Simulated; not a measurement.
## A hypothetical structure for Mg3Ti2S2

It takes space group R-3m (No. 166, trigonal). Conventional cell: a = 5.873 Å, b = 5.873 Å, c = 13.766 Å, α = 90.00°, β = 90.00°, γ = 120.00°. Nearest to Ti lie 6 Mg at 2.85 Å. Nearest to Ti lie 2 S at 2.35 Å. Nearest to S lie 1 Ti at 2.35 Å and 3 Mg at 2.81 Å. Nearest to Mg lie 2 S at 2.81 Å and 4 Ti at 2.85 to 2.94 Å and 4 Mg at 2.94 Å. Farther neighbours and most contacts between anions are not listed.

* method: DFT, r2SCAN, plane-wave PAW, files of the set soft_1, scalar-relativistic, no spin, cell and ions relaxed at zero pressure; PAW set soft_1
* program: unnamed code
* settings: cutoff 500 eV, 6×6×6 k-mesh, Fermi-Dirac occupations, smearing width 0.05 eV, PAW set soft 1
* cost: 1 run, 34 s in all on 4 threads of AMD EPYC 9R14 (Zen 4), shared host (the runs of this entry)
* notes: The runs have no spin, and magnetism wasn’t tested.
* space group, relaxed: R-3m
* conventional cell: a = 5.873, b = 5.873, c = 13.766 Å; α = 90.0°, β = 90.0°, γ = 120.0°
* volume per atom: 19.58 Å³ (guess 18.64)

Mg3Ti2S2 relaxes to R-3m with a = 5.873, b = 5.873 and c = 13.766 Å. The guessed volume was 5 % too small.

[Hosts, paths, dates, database ids (printed as entryN), source tags and the programs' standing remarks are cut or masked in the printed files.]
